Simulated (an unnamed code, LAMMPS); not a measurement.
# Molecular dynamics of glassy 72P2O5-17MgO-6Fe2O3-6ZrO2 (mol %) (105 atoms), part 3 of 3

Wanted: a short trajectory of glassy 72P2O5-17MgO-6Fe2O3-6ZrO2 (mol %) (105 atoms) with its pair distributions.

unnamed code; Kohn-Sham DFT, PBE, PAW (set soft_2), plane waves.

The cell: 26 P, 3 Mg, 2 Fe, 1 Zr and 73 O. The quench rate of 10 K/ps far exceeds what a furnace or splat quench reaches. The network of bonds at the start is that of the classical potential that made the cell. Without a Hubbard term or exact exchange, open shells on Fe are likely too delocalised. Only the Γ point is sampled, in a cell whose shortest periodic width is 11 Å.

So far, density (g/cm³): step 4 (local order late in the run) 2.62.

## (5) Single point at the last frame (continued)

Magnetic moments by element and coordination:

```
element  coordination  atoms  mean moment (μB)  spread    least     most
     Fe           all      2             -3.67  0.0311    -3.70    -3.64
     Fe             5      1             -3.70       0    -3.70    -3.70
     Fe             6      1             -3.64       0    -3.64    -3.64
     Mg           all      3                 0       0        0        0
     Mg             4      1                 0       0        0        0
     Mg             5      2                 0       0        0        0
      O           all     73           -0.0167  0.0401   -0.238  -1.0e-4
      O             1     10           -0.0055  0.0078  -0.0274  -4.0e-4
      O             2     61            -0.019  0.0433   -0.238  -1.0e-4
      O             3      2           -0.0015       0  -0.0015  -0.0015
      P           all     26           -0.0014  0.0016  -0.0046   1.0e-4
      P             4     24           -0.0013  0.0016  -0.0046   1.0e-4
      P             5      1           -0.0035       0  -0.0035  -0.0035
      P             6      1           -3.0e-4       0  -3.0e-4  -3.0e-4
     Zr           all      1           -0.0015       0  -0.0015  -0.0015
```

Density of states as counts of states in windows of 1 eV (from the Fermi level), total and the larger projections:

```
from (eV)  to (eV)  total up  total down   O p  P p  O s  Fe d
      -14      -13       2.2         2.2   2.5  0.5  0.5   0.0
      -13      -12       3.9         3.9   4.5  1.0  0.9   0.0
      -12      -11       5.5         5.7   6.8  1.8  1.1   0.0
      -11      -10       6.3         6.2   7.8  2.3  1.1   0.0
      -10       -9       8.0         8.1  10.5  3.7  0.8   0.0
       -9       -8       7.6         8.0  10.3  2.7  1.1   0.2
       -8       -7      10.3        11.9  15.0  2.7  2.1   0.7
       -7       -6      17.7        17.1  25.5  3.7  3.2   0.8
       -6       -5      22.8        23.9  36.6  3.7  3.1   1.5
       -5       -4      30.4        33.5  52.4  3.2  2.6   3.4
       -4       -3      33.5        33.9  58.9  2.7  1.8   2.0
       -3       -2      36.4        37.9  67.6  1.9  1.2   1.7
       -2       -1      21.6        23.0  41.0  1.0  0.4   1.2
       -1        0      12.0        12.6  22.9  0.5  0.1   0.6
        0        1       6.4         0.1   1.2  0.1  0.1   5.1
        1        2       3.2         0.0   0.6  0.0  0.1   2.3
        2        3       1.5         1.3   0.4  0.2  0.4   0.2
        3        4       5.4         5.4   1.9  1.3  0.9   0.0
        4        5       6.5         6.5   2.5  2.4  2.0   0.0
```

Between -26 and -14 eV lie 148 more states.

The stored curve holds about 594 of the 642 electrons; the rest, give or take the few that broadening carries across the Fermi level, lie in deeper levels below its range.

The levels nearest the highest filled one (over half full), pooled over k-points and spins:

```
level less the highest filled one (eV)  occupation
                                -0.341           1
                                -0.340           1
                                -0.222           1
                                -0.216           1
                               -0.0019           1
                                     0           1
                                 0.232       0.001
                                 0.454           0
                                 0.537           0
                                 0.646           0
                                 0.928           0
                                 0.999           0
```

Spin density in the ab plane at fractional z = 0.284, with atoms of P and Mg and Fe and O within 0.2 Å of it.

Values in e/Å³, 13 rows by 16 columns, each cell a mean:
```
 0.0  0.0  0.0  0.0  0.0  0.0  0.0  0.0  0.0  0.0  0.0 -0.2 -0.7 -0.1  0.0  0.0
 0.0  0.0  0.0  0.0  0.0  0.0  0.0  0.0  0.0  0.0  0.0  0.0  0.0  0.0  0.0  0.0
 0.0  0.0  0.0  0.0  0.0  0.0  0.0  0.0  0.0  0.0  0.0  0.0  0.0  0.0  0.0  0.0
 0.0  0.0  0.0  0.0  0.0  0.0  0.0  0.0  0.0  0.0  0.0  0.0  0.0  0.0  0.0  0.0
 0.0  0.0  0.0  0.0  0.0  0.0  0.0  0.0  0.0  0.0  0.0  0.0  0.0  0.0  0.0  0.0
 0.0  0.0  0.0  0.0  0.0  0.0  0.0  0.0  0.0  0.0  0.0  0.0  0.0  0.0  0.0  0.0
 0.0  0.0  0.0  0.0  0.0  0.0  0.0  0.0  0.0  0.0  0.0  0.0  0.0  0.0  0.0  0.0
 0.0  0.0  0.0  0.0  0.0  0.0  0.0  0.0  0.0  0.0  0.0  0.0  0.0  0.0  0.0  0.0
 0.0  0.0  0.0  0.0  0.0  0.0  0.0  0.0  0.0  0.0  0.0  0.0  0.0  0.0  0.0  0.0
 0.0  0.0  0.0  0.0  0.0  0.0  0.0  0.0  0.0  0.0  0.0  0.0  0.0  0.0  0.0  0.0
 0.0  0.0  0.0  0.0  0.0  0.0  0.0  0.0  0.0  0.0  0.0  0.0  0.0  0.0  0.0  0.0
 0.0  0.0  0.0  0.0  0.0  0.0  0.0  0.0  0.0  0.0  0.0 -0.1 -0.2  0.0  0.0  0.0
 0.0  0.0  0.0  0.0  0.0  0.0  0.0  0.0  0.0  0.0  0.0 -1.0 -4.0 -0.5  0.0  0.0
```
Columns run along a (11.3 Å), rows up along b (11.3 Å). Atoms in or near the plane, at fractional coordinates: P at (0.20, 0.02), Mg at (0.25, 0.29), Fe at (0.77, 0.02), O at (0.29, 0.11), O at (0.35, 0.69), O at (0.53, 0.57), O at (0.25, 0.89), O at (0.09, 0.30), O at (0.32, 0.47).

Electrostatic potential energy in the ab plane at fractional z = 0.284, with atoms of P and Mg and Fe and O within 0.2 Å of it. With pseudopotentials it is smooth inside the atoms' cores, unlike the true potential.

Ten even steps from '_' (-48 eV) to '@' (10 eV), each cell a mean:
```
@@@@@@%%**::..::++%%@@@@@@@@@@@@@@@@@@@@@@@@##==::::++%%@@@@@@@@
@@@@@@@@%%##**--::++%%@@@@@@@@@@@@@@@@@@@@@@@@%%####%%@@@@@@@@@@
@@@@@@@@@@@@**..__::##@@@@@@@@@@@@@@@@@@@@@@@@@@@@@@@@@@@@@@@@@@
@@@@@@@@@@@@%%++--++%%%%@@@@@@@@@@@@@@@@@@@@@@##**%%@@@@@@@@@@@@
@@@@@@@@@@@@@@@@%%%%%%%%%%@@@@@@@@@@@@@@@@@@@@##**%%@@@@@@@@@@@@
@@@@@@@@@@@@@@@@@@%%####%%@@@@@@@@@@@@@@@@@@@@@@@@@@@@@@@@@@@@@@
##**##%%@@@@@@@@@@%%--..--%%@@@@@@@@@@@@@@@@@@@@@@@@@@@@@@@@@@%%
::..::++%%@@@@@@@@##::__::##@@@@@@@@@@@@@@@@@@@@@@@@@@@@@@@@%%**
______--##@@@@@@@@%%**==++##%%%%####%%@@@@@@@@@@@@@@@@@@@@@@%%++
::..::++%%@@@@@@@@%%##==::--**++::..==%%@@@@@@@@@@@@@@@@@@@@%%**
++++##%%@@@@@@@@@@%%**--__..++++..__--####%%%%@@@@@@@@@@@@@@@@##
::--##@@@@@@@@@@%%++----==++##%%****####****##%%@@@@@@@@@@@@@@**
++**%%@@@@@@@@@@##..__::##%%@@@@@@@@%%##**++--==##@@@@@@@@@@@@%%
%%%%%%@@@@@@@@@@%%==--++%%@@@@@@@@@@@@%%%%++::::**@@@@@@@@@@@@%%
####%%%%@@@@@@%%%%%%%%@@@@@@@@@@@@@@@@@@@@%%****%%@@@@@@@@@@%%%%
##**====##%%##++==**%%@@@@@@@@@@@@@@@@@@@@@@@@%%%%%%@@@@@@@@@@%%
%%==____==##==____..**%%@@@@@@@@@@@@@@@@@@@@@@%%%%%%@@@@@@@@@@@@
@@**----**%%++____::**%%@@@@@@@@@@@@@@@@@@@@@@##**%%@@@@@@@@@@@@
@@@@@@@@@@%%##**++##%%@@@@@@@@@@@@@@@@@@@@@@##::::++@@@@@@@@@@@@
@@@@@@@@@@@@@@%%####%%@@@@@@@@@@@@@@@@@@@@@@%%==--**@@@@@@@@@@@@
@@@@@@@@@@@@%%##--..--%%@@@@@@@@@@@@@@@@@@@@@@%%%%%%@@@@@@@@@@@@
@@@@@@@@%%**++++..__::##@@@@@@@@@@@@@@@@@@@@%%##****##%%@@@@@@@@
@@@@@@%%++..____--++##@@@@@@@@@@@@@@@@@@@@%%**::__..--##@@@@@@@@
@@@@@@%%==______::##@@@@@@@@@@@@@@@@@@@@@@%%++______::##%%@@@@@@
```
Columns run along a (11.3 Å; values clipped at the 3rd and 97th percentile), rows up along b (11.3 Å). Atoms in or near the plane, at fractional coordinates: P at (0.20, 0.02), Mg at (0.25, 0.29), Fe at (0.77, 0.02), O at (0.29, 0.11), O at (0.35, 0.69), O at (0.53, 0.57), O at (0.25, 0.89), O at (0.09, 0.30), O at (0.32, 0.47).

Mean Löwdin charges: Fe +1.60, Mg +1.65, O -0.77, P +2.17, Zr +1.63 e (they miss 1.6 % of the electrons, so they add up to more than the cell's charge). The cell holds a total moment of -10.00 μB; no search proves this magnetic order the lowest. Just under the Fermi level the largest share is O p (93 % of the projected weight), just over it Fe d (77 % of the projected weight).

Local excerpt of 18 atoms (numbers count through the whole input) about O63, which has 1 bonded neighbour where the commonest count for O is 2; x, y, z are measured from there.

```
atom      x      y      z  distance (Å)  bonds  Löwdin charge (e)  moment (μB)     Fx     Fy  Fz (eV/Å)
 O63   0.00   0.00   0.00          0.00      1              -0.83        -0.03  -0.71  -1.92       0.76
 P22  -0.51  -1.43   0.12          1.52      4               2.12         0.00  -0.48   1.16      -0.47
 O42   1.37   1.37  -1.61          2.52      2              -0.70         0.00   2.64  -1.73       0.14
O105  -0.02  -2.32  -1.05          2.55      2              -0.77        -0.16   0.65  -0.64       0.19
 O86  -0.34   2.50   0.41          2.56      2              -0.68         0.00  -0.93  -0.61      -0.11
  P3   0.37   2.33  -1.00          2.56      4               2.23         0.00   0.26   0.19       0.66
 O61  -2.11  -1.52   0.01          2.60      2              -0.72        -0.01   0.73   0.58      -0.23
 O39  -0.01  -2.16   1.51          2.64      2              -0.72         0.00  -0.33   0.63      -0.66
O102  -2.68   1.38   0.10          3.02      2              -0.73         0.00   0.09   0.27       0.68
  P7   2.66   0.13  -1.47          3.04      4               2.09         0.00   0.39   0.80       1.18
 O48  -0.75   2.21  -2.03          3.09      2              -0.75         0.00  -1.15   0.55      -0.02
 P21  -1.89   2.31   0.99          3.14      4               2.20         0.00   1.38   0.89      -0.83
 O91  -1.09  -0.51   2.93          3.17      2              -0.72         0.00  -0.06   0.97       0.24
 O76   3.26   0.02  -0.10          3.26      1              -0.75        -0.01  -1.14  -0.30      -1.92
 O54   2.11   2.41   0.79          3.30      1              -0.76         0.00   0.43  -0.35       0.11
 O89  -2.15   0.30  -2.49          3.30      2              -0.71         0.00  -0.25  -0.62       0.02
 O82   2.14  -0.98  -2.39          3.36      2              -0.80        -0.08  -0.28  -0.26       0.98
 O73  -1.48   1.78   2.44          3.36      2              -0.72         0.00  -0.10  -0.23       0.31
```

The column of bonds counts only the pairs O-P within 2.11 Å, O-Mg within 2.48 Å, O-Fe within 2.63 Å, O-Zr within 2.82 Å; other neighbours, such as metal atoms beside each other in a compound, aren't counted, and periodic images can show an atom twice.

## (6) Results

```yaml
mean_temperature_second_half: 547.6 K
temperature_swing_second_half: 29.52 K
mean_pressure_second_half: -0.2541 GPa
slope_of_the_conserved_energy_against_time_by_least_squares: -0.6215 meV/atom/ps
free_energy_per_atom: -762.0095 eV/atom
pressure: -3.185 GPa
r_m_s_force_component: 0.9986 eV/Å
spacing_of_highest_filled_and_lowest_empty_level: 0.2316 eV
wall_time_of_the_2_dft_runs: 12 min
```

Over the second half of 86 fs the temperature averages 548 K with swings of 30 K r.m.s. The conserved energy stays within 0.14 meV/atom, peak to peak. The mean temperature of 548 K lies well off the 300 K of the input, so the thermostat hasn't yet brought the run to equilibrium. The count of bonds goes from 138 in the first frame to 138 in the last, by one set of cutoffs: 2 pairs passed out of them and 2 came within. The run spans 0.09 ps, too short for its means to be equilibrium values. Counting bonds as in the table, 50 % of Fe atoms have 5 and as many 6, 67 % of Mg atoms have 5, 84 % of O atoms have 2 and 92 % of P atoms have 4 bonded neighbours. Counting bonds to P alone, not to Fe and Zr, 47 % of the oxygens join two of these atoms and 53 % one.

The highest filled and lowest empty levels differ by 0.232 eV (at Γ alone); a semilocal functional tends to put such gaps too low. In a disordered cell it changes from sample to sample, and tail or defect levels can set it. The cell holds a total moment of -10.00 μB; no search proves this magnetic order the lowest.

**Limits.** The starting topology of bonds comes from the classical model; in DFT 2 of its 138 bonded pairs passed out of the cutoffs and 2 came within them. The run was spin polarised, started with 2 parallel moments, ending at -10.0 μB in the cell; that starting order needn't be the real material's, and it bears on forces, charges and levels. With open d shells in the cell, the gap can be one between d levels of these ions, not the gap of the host. The pressure of -3.2 GPa is that of one thermal frame at a volume set beforehand, without the kinetic term.

Wall times in the study that this comes from, which may hold more runs than are used here (Mg3ZrFe2P26O73, 105 atoms), on shared hosts:

| program | run | level | k-mesh | cutoff | hardware | wall time |
| --- | --- | --- | --- | --- | --- | --- |
| unnamed code | dynamics of 86 steps | PBE, spin-polarised | 1×1×1 | 420 eV | 8 threads of Intel Xeon Platinum 8488C (Sapphire Rapids) | 11 min |
| unnamed code | SCF and DOS | PBE, spin-polarised | 1×1×1 | 420 eV | 8 threads of Intel Xeon Platinum 8488C (Sapphire Rapids) | 29 s |

[Logs are printed without paths, hosts, clocks, repeated set-up lines and the standing remarks that a program may print on its own settings, such as how far it seeks lower states.]

[Hosts, paths, dates, database ids (printed as entryN), source tags and the programs' standing remarks are cut or masked in the printed files.]
